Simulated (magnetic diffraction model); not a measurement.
# Solving a magnetic structure from powder neutron data: Mn2Cr

Space group Fd-3m (no. 227, origin choice 1), a = 6.7200 Å.

| site | atom | x | y | z |
| --- | --- | --- | --- | --- |
| 16c | Mn | 3/8 | 1/8 | 3/8 |
| 8b | Cr | 1/4 | 3/4 | 1/4 |

The compound is invented for this exercise: a known structure type with other elements, its cell scaled to their sizes and not relaxed.

Only Mn and Cr are taken to order (form factors of Mn2+ and Cr2+); orders and moment sizes are assumed, and not adapted to the symmetry. Radiation: neutrons of λ = 2.0775 Å, 3° to 80°; isotropic B of 0.56 Å² (Mn) and 0.66 Å² (Cr). Simulated constant-wavelength pattern: nuclear and magnetic terms add, the magnetic one as |2.695 fm × Σ f S⊥ exp(2πi Q·r) exp(−B s²)|², summed over all Q at one angle with the factor 1/(sin²θ cos θ). For collinear order S is the moment m, which repeats by lattice and centring translations R with the sign exp(−2πi k·R). Free-ion form factors, Sears's scattering lengths of 1992, no absorption; a label names one of the reflections at its angle. The strongest nuclear line in the range is 100, and lines under 0.2 are left out.

Above the ordering temperature:

```csv
2θ (°),index,I
31.06,(1 1 1),100.0
51.85,(2 2 0),19.3
61.68,(3 1 1),3.0
64.75,(2 2 2),37.9
76.39,(4 0 0),49.1
```

Below it (cell unchanged):

```csv
2θ (°),I
31.06,183.7
51.85,22.2
61.68,11.9
64.75,57.6
76.39,60.4
```

**Question.** Find the propagation vector, then choose among these models:
A. collinear moments along [110], 2.39 μB on Mn and 1.08 μB on Cr; signs + at (3/8, 1/8, 3/8), − at (7/8, 7/8, 1/8), + at (5/8, 7/8, 3/8), − at (1/8, 1/8, 1/8), + at (1/4, 3/4, 1/4), + at (0, 0, 1/2)
B. collinear moments along [010], 2.39 μB on Mn and 1.08 μB on Cr; signs + at (3/8, 1/8, 3/8), − at (7/8, 7/8, 1/8), + at (5/8, 7/8, 3/8), − at (1/8, 1/8, 1/8), + at (1/4, 3/4, 1/4), + at (0, 0, 1/2)
C. collinear moments along [010], 2.39 μB on Mn and 1.08 μB on Cr; signs + at (3/8, 1/8, 3/8), + at (7/8, 7/8, 1/8), + at (5/8, 7/8, 3/8), + at (1/8, 1/8, 1/8), − at (1/4, 3/4, 1/4), − at (0, 0, 1/2)
D. collinear moments along [110], 2.39 μB on Mn and 1.08 μB on Cr; signs + at (3/8, 1/8, 3/8), + at (7/8, 7/8, 1/8), + at (5/8, 7/8, 3/8), + at (1/8, 1/8, 1/8), − at (1/4, 3/4, 1/4), − at (0, 0, 1/2)

No line moves, and magnetic intensity falls on nuclear lines such as the one at 31.06°, so the magnetic cell equals the chemical primitive cell: k = 0.

Magnetic intensity, observed (below minus above) and for each model:

| 2θ (°) | index | observed | A | B | C | D |
| --- | --- | --- | --- | --- | --- | --- |
| 31.06 | (1 1 1) | 83.7 | 68.5 | 53.4 | 83.7 | 83.7 |
| 36.02 | (0 0 2) | <0.2 | 49.1 | 49.1 | <0.2 | <0.2 |
| 51.85 | (2 2 0) | 2.9 | 12.3 | 19.1 | 2.9 | 2.9 |
| 61.68 | (3 1 1) | 8.9 | 21.6 | 19.2 | 8.9 | 8.9 |
| 64.75 | (2 2 2) | 19.7 | <0.2 | <0.2 | 19.7 | 19.7 |
| 76.39 | (4 0 0) | 11.3 | 0.3 | 0.3 | 11.3 | 11.3 |

Models C and D match alike on every line, so these data can't choose among them (such ties are often domains of one structure).

The structure used: k = (0 0 0), collinear moments along [110], 2.39 μB on Mn and 1.08 μB on Cr; signs + at (3/8, 1/8, 3/8), + at (7/8, 7/8, 1/8), + at (5/8, 7/8, 3/8), + at (1/8, 1/8, 1/8), − at (1/4, 3/4, 1/4), − at (0, 0, 1/2).

[Logs are printed without paths, hosts, clocks, repeated set-up lines and the standing remarks that a program may print on its own settings, such as how far it seeks lower states.]
